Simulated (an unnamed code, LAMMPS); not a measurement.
# Gaps and forces of liquid HfO2 at 3173 K (129 atoms) up the ladder of functionals, part 4 of 4

Wanted: a ladder of functionals for liquid HfO2 at 3173 K (129 atoms) at one geometry.

unnamed code; Kohn-Sham DFT, PBE, PAW (set soft_2), plane waves.

The cell: 43 Hf and 86 O. The starting topology of bonds comes from the classical model. Sampling is at Γ alone, for a cell whose shortest periodic width is 12 Å. The levels lack spin–orbit coupling.

So far. Step 9 (Functional B3LYP): Forces differ from the reference by 178 meV/Å r.m.s., 13 % of their size; the pressure by -0.74 GPa and the gap by +1.3 eV. It took 2.7 min and 41 cycles; the reference's time can't be set against it, since the two runs asked for unlike analyses. Step 10 (Other settings): Forces differ from the reference by 8.7 meV/Å r.m.s., 0.62 % of their size. It took 15 s and 17 cycles; the reference's time can't be set against it, since the two runs asked for unlike analyses.

## 12. What the reference run shows

With the settings judged, the reference run is read for its physics.

Neighbours are counted within 3.12 Å (O-Hf).

Length of the force by element and coordination:

| element | coordination | atoms | mean length of the force (eV/Å) | spread | least | most |
| --- | --- | --- | --- | --- | --- | --- |
| Hf | all | 43 | 2.55 | 1.09 | 0.416 | 4.53 |
| Hf | 5 | 3 | 2.68 | 0.755 | 1.62 | 3.24 |
| Hf | 6 | 22 | 2.54 | 1.16 | 0.416 | 4.29 |
| Hf | 7 | 16 | 2.5 | 1.10 | 0.846 | 4.53 |
| Hf | 8 | 2 | 2.99 | 0.246 | 2.74 | 3.23 |
| O | all | 86 | 1.98 | 1.04 | 0.562 | 6.03 |
| O | 2 | 7 | 2.27 | 1.00 | 0.854 | 3.78 |
| O | 3 | 55 | 1.94 | 1.12 | 0.562 | 6.03 |
| O | 4 | 24 | 1.99 | 0.808 | 0.590 | 3.64 |

Löwdin charges by element and coordination (they lack the spilled electrons, 0.037 e an atom on average):

| element | coordination | atoms | mean charge (e) | spread | least | most |
| --- | --- | --- | --- | --- | --- | --- |
| Hf | all | 43 | 1.46 | 0.0653 | 1.28 | 1.57 |
| Hf | 5 | 3 | 1.47 | 0.0562 | 1.41 | 1.54 |
| Hf | 6 | 22 | 1.44 | 0.0769 | 1.28 | 1.57 |
| Hf | 7 | 16 | 1.48 | 0.0431 | 1.38 | 1.55 |
| Hf | 8 | 2 | 1.45 | 0.0234 | 1.43 | 1.47 |
| O | all | 86 | -0.674 | 0.04 | -0.797 | -0.591 |
| O | 2 | 7 | -0.677 | 0.0431 | -0.732 | -0.591 |
| O | 3 | 55 | -0.670 | 0.0408 | -0.739 | -0.599 |
| O | 4 | 24 | -0.684 | 0.0352 | -0.797 | -0.614 |

Density of states as counts of states in windows of 1 eV (from the Fermi level), total and the larger projections:

| from (eV) | to (eV) | total | O p | Hf d | O s | Hf f |
| --- | --- | --- | --- | --- | --- | --- |
| -18 | -17 | 50.0 | 0.2 | 4.7 | 41.9 | 0.4 |
| -17 | -16 | 27.1 | 0.1 | 2.2 | 23.5 | 0.2 |
| -16 | -15 | 0.0 | 0.0 | 0.0 | 0.0 | 0.0 |
| -15 | -14 | 21.9 | 0.0 | 0.0 | 0.0 | 21.8 |
| -14 | -13 | 243.3 | 0.5 | 0.1 | 0.3 | 242.3 |
| -13 | -12 | 252.4 | 0.7 | 0.1 | 0.4 | 251.1 |
| -12 | -11 | 72.7 | 0.3 | 0.0 | 0.1 | 72.1 |
| -11 | -10 | 11.7 | 0.1 | 0.0 | 0.0 | 11.6 |
| -10 | -8 | 0.0 | 0.0 | 0.0 | 0.0 | 0.0 |
| -8 | -7 | 14.5 | 10.2 | 3.0 | 0.2 | 0.1 |
| -7 | -6 | 57.9 | 41.2 | 12.7 | 0.5 | 0.2 |
| -6 | -5 | 93.7 | 69.4 | 19.3 | 0.8 | 0.3 |
| -5 | -4 | 106.6 | 84.2 | 17.0 | 1.0 | 0.3 |
| -4 | -3 | 108.0 | 91.7 | 12.0 | 0.9 | 0.3 |
| -3 | -2 | 89.3 | 79.5 | 6.9 | 0.6 | 0.2 |
| -2 | -1 | 42.7 | 38.8 | 2.7 | 0.3 | 0.1 |
| -1 | 0 | 3.4 | 3.1 | 0.2 | 0.0 | 0.0 |
| 0 | 1 | 4.2 | 0.6 | 2.9 | 0.2 | 0.0 |
| 1 | 2 | 42.9 | 5.4 | 33.1 | 0.9 | 0.0 |
| 2 | 3 | 77.2 | 9.6 | 59.7 | 1.8 | 0.0 |
| 3 | 4 | 93.1 | 12.8 | 68.4 | 2.9 | 0.0 |
| 4 | 5 | 86.0 | 14.1 | 58.3 | 3.5 | 0.0 |

The curve was stored every 0.100 eV, coarse against its broadening of 0.08 eV, so these counts are rough.

Between -26 and -18 eV lie 95 more states.

The stored curve holds about 1290 of the 1634 electrons; the rest, give or take the few that broadening carries across the Fermi level, lie in deeper levels below its range.

The levels nearest the highest filled one (over half full), pooled over k-points and spins:

| level less the highest filled one (eV) | occupation |
| --- | --- |
| -0.496 | 1.98 |
| -0.460 | 1.98 |
| -0.409 | 1.98 |
| -0.231 | 1.95 |
| -0.206 | 1.95 |
| 0 | 1.89 |
| 1.54 | 0.119 |
| 1.72 | 0.063 |
| 1.87 | 0.037 |
| 2.01 | 0.022 |
| 2.05 | 0.019 |
| 2.10 | 0.016 |

Electrostatic potential energy in the bc plane at fractional x = 0.312, with atoms of Hf and O within 0.2 Å of it. With pseudopotentials it is smooth inside the atoms' cores, unlike the true potential.

Ten even steps from '0' (-29 eV) to '9' (18 eV), each cell a mean:
```
76665687410146569999999999999999988
77776786100016899988778899999999998
88889987300036899875324689999999998
99999998754578999851000378999999999
99999998313799999850000378999999999
99999997101799999874223689999999999
99999999646888999998778899966899999
87799999998888899999999999987999888
75589988888878899999999999999999888
88888878886348999999988778899999888
99988777871006999999874213687789999
99998778885237899778850000462159999
99987889999887774004751000475479999
99720389999887774015875334789999999
99610279999888788789998778899999999
98876789998668899999999999999999999
99888888882005999999999999999999999
99988778883016888999999998878899999
99988888898777667899999986434689999
99999999999864235789999873000158999
99999999999864235789999873000058999
99999999999887667899999985211377558
89999999998887568999999988767783002
88888998876775127999999999889996214
```
Columns run along b (12.3 Å; values clipped at the 3rd and 97th percentile), rows up along c (12.3 Å). Atoms in or near the plane, at fractional coordinates: Hf at (0.68, 0.50), Hf at (0.79, 0.15), Hf at (0.60, 0.82), Hf at (0.29, 0.92), O at (0.32, 0.55), O at (0.26, 0.77), O at (0.94, 0.05), O at (0.50, 0.45), O at (0.33, 0.29), O at (0.12, 0.40).

Valence density in the bc plane at fractional x = 0.312, with atoms of Hf and O within 0.2 Å of it. It is the smooth field of the valence electrons, not physical close to the nuclei.

Values in e/Å³, 13 rows by 16 columns, each cell a mean:
```
 0  1  1  1 12  7  1  0  0  0  0  0  0  0  0  0
 0  0  0  1  8  4  0  0  1  6  2  0  0  0  0  0
 0  0  0  1  4  1  0  0  1 15  5  0  0  0  0  0
 0  0  0  1  2  0  0  0  0  0  0  0  1  1  0  0
 1  1  0  0  0  0  0  0  0  0  0  0  0  0  0  0
 0  0  0  0  1  4  1  0  0  0  2  2  0  1  0  0
 0  0  0  0  1  1  0  1  2  1 13 13  1  3  0  0
 0  3  3  0  0  0  0  2  3  0  1  1  0  0  0  0
 0  1  1  0  1  2  0  0  0  0  0  0  0  0  0  0
 0  0  0  0  1  4  1  0  0  0  0  0  0  0  0  0
 0  0  0  0  0  0  2  1  0  0  0  1 13  5  0  0
 0  0  0  0  0  0  1  1  0  0  0  1 10  4  1  1
 0  0  0  0  0  0  2  1  0  0  0  0  0  0  3  4
```
Columns run along b (12.3 Å), rows up along c (12.3 Å). Atoms in or near the plane, at fractional coordinates: Hf at (0.68, 0.50), Hf at (0.79, 0.15), Hf at (0.60, 0.82), Hf at (0.29, 0.92), O at (0.32, 0.55), O at (0.26, 0.77), O at (0.94, 0.05), O at (0.50, 0.45), O at (0.33, 0.29), O at (0.12, 0.40).

Mean Löwdin charges: Hf +1.46, O -0.67 e. The largest share in the top eV of filled states is O p (92 % of the projected weight), and in the lowest eV of empty states Hf d (77 % of the projected weight).

## 13. Structure statistics

These statistics describe the geometry on which the runs were made.

Density 8.15 g/cm³, 14.29 Å³ an atom.

g(r), total and by pair (bins of 0.1 Å):

| r (Å) | total | O-O | O-Hf | Hf-Hf |
| --- | --- | --- | --- | --- |
| 1.65 | 0.00 | 0.00 | 0.00 | 0.00 |
| 1.75 | 0.06 | 0.00 | 0.13 | 0.00 |
| 1.85 | 0.20 | 0.00 | 0.45 | 0.00 |
| 1.95 | 1.23 | 0.00 | 2.77 | 0.00 |
| 2.05 | 2.48 | 0.00 | 5.58 | 0.00 |
| 2.15 | 1.60 | 0.00 | 3.59 | 0.00 |
| 2.25 | 1.60 | 0.00 | 3.60 | 0.00 |
| 2.35 | 1.41 | 0.36 | 2.82 | 0.00 |
| 2.45 | 0.74 | 0.53 | 1.13 | 0.00 |
| 2.55 | 0.90 | 1.58 | 0.43 | 0.00 |
| 2.65 | 0.80 | 1.35 | 0.45 | 0.00 |
| 2.75 | 0.95 | 1.83 | 0.31 | 0.00 |
| 2.85 | 1.18 | 2.35 | 0.24 | 0.20 |
| 2.95 | 1.09 | 2.05 | 0.36 | 0.18 |
| 3.05 | 0.96 | 1.79 | 0.25 | 0.51 |
| 3.15 | 1.01 | 1.88 | 0.20 | 0.80 |
| 3.25 | 0.88 | 1.31 | 0.34 | 1.35 |
| 3.35 | 0.94 | 0.99 | 0.57 | 2.26 |
| 3.45 | 0.99 | 1.40 | 0.30 | 2.13 |
| 3.55 | 0.91 | 1.04 | 0.47 | 2.13 |
| 3.65 | 0.93 | 0.81 | 0.83 | 1.78 |
| 3.75 | 0.68 | 0.48 | 0.62 | 1.69 |
| 3.85 | 1.01 | 0.88 | 0.96 | 1.70 |
| 3.95 | 0.94 | 0.69 | 0.83 | 2.34 |
| 4.05 | 1.11 | 0.92 | 1.16 | 1.65 |
| 4.15 | 1.24 | 0.99 | 1.38 | 1.66 |
| 4.25 | 1.09 | 1.01 | 1.25 | 0.79 |
| 4.35 | 0.98 | 0.80 | 1.19 | 0.83 |
| 4.45 | 0.98 | 0.80 | 1.24 | 0.65 |
| 4.55 | 0.98 | 0.65 | 1.34 | 0.84 |
| 4.65 | 1.02 | 0.66 | 1.45 | 0.73 |
| 4.75 | 0.89 | 0.51 | 1.37 | 0.50 |
| 4.85 | 1.00 | 0.86 | 1.21 | 0.74 |
| 4.95 | 1.16 | 0.94 | 1.44 | 0.91 |
| 5.05 | 0.95 | 0.92 | 1.12 | 0.44 |
| 5.15 | 1.13 | 1.08 | 1.26 | 0.84 |
| 5.25 | 0.95 | 1.20 | 0.78 | 0.63 |
| 5.35 | 1.10 | 1.32 | 0.95 | 0.83 |
| 5.45 | 1.18 | 1.22 | 1.19 | 1.02 |
| 5.55 | 0.99 | 1.20 | 0.85 | 0.72 |
| 5.65 | 0.97 | 1.22 | 0.76 | 0.79 |
| 5.75 | 1.00 | 1.13 | 0.83 | 1.15 |
| 5.85 | 0.90 | 1.01 | 0.72 | 1.16 |
| 5.95 | 0.98 | 1.11 | 0.87 | 0.85 |

Bonds by pair of elements; cutoffs follow the first minimum of g(r), held within bounds set by covalent radii, and pairs that aren't listed don't count as bonded:

| pair A-B | cutoff (Å) | bonds | mean length (Å) | spread (Å) | shortest (Å) | B about A | A about B |
| --- | --- | --- | --- | --- | --- | --- | --- |
| O-Hf | 3.12 | 275 | 2.26 | 0.269 | 1.80 | 3.20 | 6.39 |

How many atoms have how many bonded neighbours:

| element | mean | 2 | 3 | 4 | 5 | 6 | 7 | 8 |
| --- | --- | --- | --- | --- | --- | --- | --- | --- |
| Hf | 6.39 | 0 | 0 | 0 | 3 | 22 | 16 | 2 |
| O | 3.20 | 7 | 55 | 24 | 0 | 0 | 0 | 0 |

For some of the pairs, g(r) has its first main peak near 2.1 Å (O-Hf). By these cutoffs 51 % of Hf atoms have 6 and 64 % of O atoms have 3 bonded neighbours.

A closer look about O104, which has 2 bonded neighbours where the commonest count for O is 3: 10 atoms, nearest first, numbered in the order of the input, with positions taken from that point.

| atom | x | y | z | distance (Å) | bonds | Löwdin charge (e) | Fx | Fy | Fz (eV/Å) |
| --- | --- | --- | --- | --- | --- | --- | --- | --- | --- |
| O104 | 0.00 | 0.00 | 0.00 | 0.00 | 2 | -0.68 | 0.65 | 0.58 | 1.44 |
| Hf1 | 0.58 | 0.78 | 1.76 | 2.01 | 5 | 1.41 | -0.56 | -2.66 | -1.77 |
| Hf12 | 0.26 | -0.36 | -2.03 | 2.08 | 7 | 1.46 | 0.38 | 1.40 | -0.26 |
| O48 | -0.66 | 1.59 | -2.05 | 2.68 | 3 | -0.71 | -0.43 | 1.06 | -2.11 |
| O96 | 1.05 | -2.27 | -1.28 | 2.81 | 4 | -0.69 | -2.79 | 0.31 | -0.95 |
| O72 | -1.90 | -1.30 | -1.85 | 2.95 | 3 | -0.72 | 1.39 | -0.21 | 1.32 |
| O46 | -2.15 | -2.01 | 0.88 | 3.07 | 4 | -0.70 | -2.14 | 0.28 | 1.01 |
| O47 | -1.00 | 0.20 | 2.97 | 3.14 | 3 | -0.68 | -1.33 | 0.32 | -0.14 |
| O50 | 2.27 | 0.84 | -2.04 | 3.16 | 4 | -0.69 | 0.07 | -0.94 | -0.38 |
| Hf36 | -0.98 | -2.91 | -0.93 | 3.21 | 6 | 1.36 | 1.47 | -1.08 | 0.70 |

The column of bonds counts only the pairs O-Hf within 3.12 Å; other neighbours, such as metal atoms beside each other in a compound, aren't counted, and periodic images can show an atom twice.

## 14. Outcome

| Item | Value |
| --- | --- |
| free energy per atom | -5619.9990 eV/atom |
| pressure | -9.357 GPa |
| r.m.s. force component | 1.403 eV/Å |
| gap (highest filled to lowest empty level) | 1.536 eV |
| wall time of the 8 DFT runs | 8.2 min |

**Reading.** In order of size, the gap is 1.48 eV (LDA), 1.50 eV (PBEsol), 1.54 eV (PBE), 1.76 eV (r2SCAN), 2.51 eV (HSE06), 2.82 eV (B3LYP) and 3.22 eV (PBE0). Among the changes of functional, dispersion, potentials or spin set against this reference that can be judged, functional PBE0 moves the forces most, by 205 meV/Å r.m.s. (15 %). Left aside here: crystal.symmetry.detect = false, hamiltonian.pseudopotentials.kind = "nc" and scf.algorithm = "density_mixing" (8.7 meV/Å). The gap changes by +0.97 eV with HSE06.

The highest filled and lowest empty levels lie 1.54 eV apart (at Γ alone), but 5 levels are partly filled, by over 2 %, under the smearing. By these cutoffs 51 % of Hf atoms have 6 and 64 % of O atoms have 3 bonded neighbours.

What to keep in mind: The force components of 1.4 eV/Å r.m.s. reflect the temperature of the frame as well as the gap between the generating potential and DFT. The stress is far from hydrostatic: its diagonal is -11.5, -8.0, -8.6 GPa, compression counted positive. The pressure of -9.4 GPa is that of one thermal frame, in which the classical model's bond lengths enter as well as the volume, without the kinetic term.

Against the measurements quoted at the start:

| quantity | measured | this cell | difference | method of the measurement |
| --- | --- | --- | --- | --- |
| nearest Hf–O distance | 2.05 Å | 2.08 Å | +1.5 % | X-ray diffraction |
| nearest Hf–Hf distance | 3.67 Å | 3.47 Å | -5.4 % | X-ray diffraction |
| number of O about Hf | 7 | 6.39 | -8.6 % | X-ray diffraction, two-Gaussian fit to T_X(r) |

The cell differs from the measured distances by up to 5.4 % and neighbour counts by up to 8.6 %. Distances of this cell are positions of the first main peak of g(r), or bond means where the peak is narrow; means over all bonds within a cutoff lie farther out for broad shells. The network comes from the model that made the cell; DFT did not move the atoms, so distances and counts test that model. Our coordination numbers hang on a cutoff, and experiments count neighbours in their own ways.

Wall times in the study that this comes from, which may hold more runs than are used here (HfO2, 129 atoms), on shared hosts:

| program | run | level | k-mesh | cutoff | hardware | wall time |
| --- | --- | --- | --- | --- | --- | --- |
| unnamed code | SCF and DOS | PBE | 1×1×1 | 420 eV | 1 × NVIDIA H100 80GB HBM3 with 6 threads of AMD EPYC 7R13 (Zen 3) | 6.2 s |
| unnamed code | SCF and DOS | HSE06 | 1×1×1 | 420 eV | 1 × NVIDIA H100 80GB HBM3 with 6 threads of AMD EPYC 7R13 (Zen 3) | 2.4 min |
| unnamed code | SCF and DOS | r2SCAN | 1×1×1 | 500 eV | 1 × NVIDIA H100 80GB HBM3 with 6 threads of AMD EPYC 7R13 (Zen 3) | 7.1 s |
| unnamed code | SCF and DOS | LDA | 1×1×1 | 420 eV | 1 × NVIDIA H100 80GB HBM3 with 6 threads of AMD EPYC 7R13 (Zen 3) | 5.2 s |
| unnamed code | SCF and DOS | PBE0 | 1×1×1 | 420 eV | 1 × NVIDIA H100 80GB HBM3 with 6 threads of AMD EPYC 7R13 (Zen 3) | 2.5 min |
| unnamed code | SCF and DOS | PBEsol | 1×1×1 | 420 eV | 1 × NVIDIA H100 80GB HBM3 with 6 threads of AMD EPYC 7R13 (Zen 3) | 7 s |
| unnamed code | SCF and DOS | B3LYP | 1×1×1 | 420 eV | 1 × NVIDIA H100 80GB HBM3 with 6 threads of AMD EPYC 7R13 (Zen 3) | 2.7 min |
| unnamed code | SCF and DOS | PBE | 1×1×1 | 1240 eV | 1 × NVIDIA H100 80GB HBM3 with 6 threads of AMD EPYC 7R13 (Zen 3) | 15 s |

[Logs are printed without paths, hosts, clocks, repeated set-up lines and the standing remarks that a program may print on its own settings, such as how far it seeks lower states.]

[Hosts, paths, dates, database ids (printed as entryN), source tags and the programs' standing remarks are cut or masked in the printed files.]
